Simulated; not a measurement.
Rows from a G0W0 calculation on TeWO (2H monolayer (Janus)) (G0W0 on PBE, plane waves, PAW; PAW set soft_1; 6×6×1 mesh, 82 empty bands, screening to 27 eV, PAW set soft_1 files), in eV. Spin-orbit coupling is left out.

```
row      Σx     Σc     Vxc     Z
  A  -16.46  -3.53  -21.10  0.72
  B  -20.43   1.52  -19.36  0.73
  C  -16.49  -3.83  -21.46  0.71
  D  -20.63   2.27  -18.55  0.72
  E  -20.00   1.53  -18.70  0.72
  F  -12.94  -3.34  -17.20  0.73
```

Which rows are filled states and which are empty ones, and how can one tell?

Filled: B, D and E. Empty: A, C and F. The sign of Σc tells: for a filled state bare exchange, which holds its interaction with itself, lies below Vxc (Σx − Vxc is -1.1 eV or lower here) and screening gives part back as a positive Σc. For an empty state Σx lies above Vxc (+4.3 eV or more) and the Coulomb hole leaves Σc negative.

The run (G0W0, PBE, TeWO, 3 atoms, k-mesh 6×6×1, cutoff 420 eV, 82 empty bands, screening cutoff 27 eV, contour deformation) took 11 s on 8 threads of Arm Neoverse V1, shared host.

[Paths, hosts, dates, memory and timing lines, banners, echoed tables and standing remarks are left out of the program output.]

[Logs are printed without paths, hosts, clocks, repeated set-up lines and the standing remarks that a program may print on its own settings, such as how far it seeks lower states.]

[Runs of the session that timed out or met a known fault of the program may be left out.]

[Cells called generated may have been cut or substituted from an entry of the Crystallography Open Database or the Materials Project.]

[Hosts, paths, dates, database ids (printed as entryN), source tags and the programs' standing remarks are cut or masked in the printed files.]
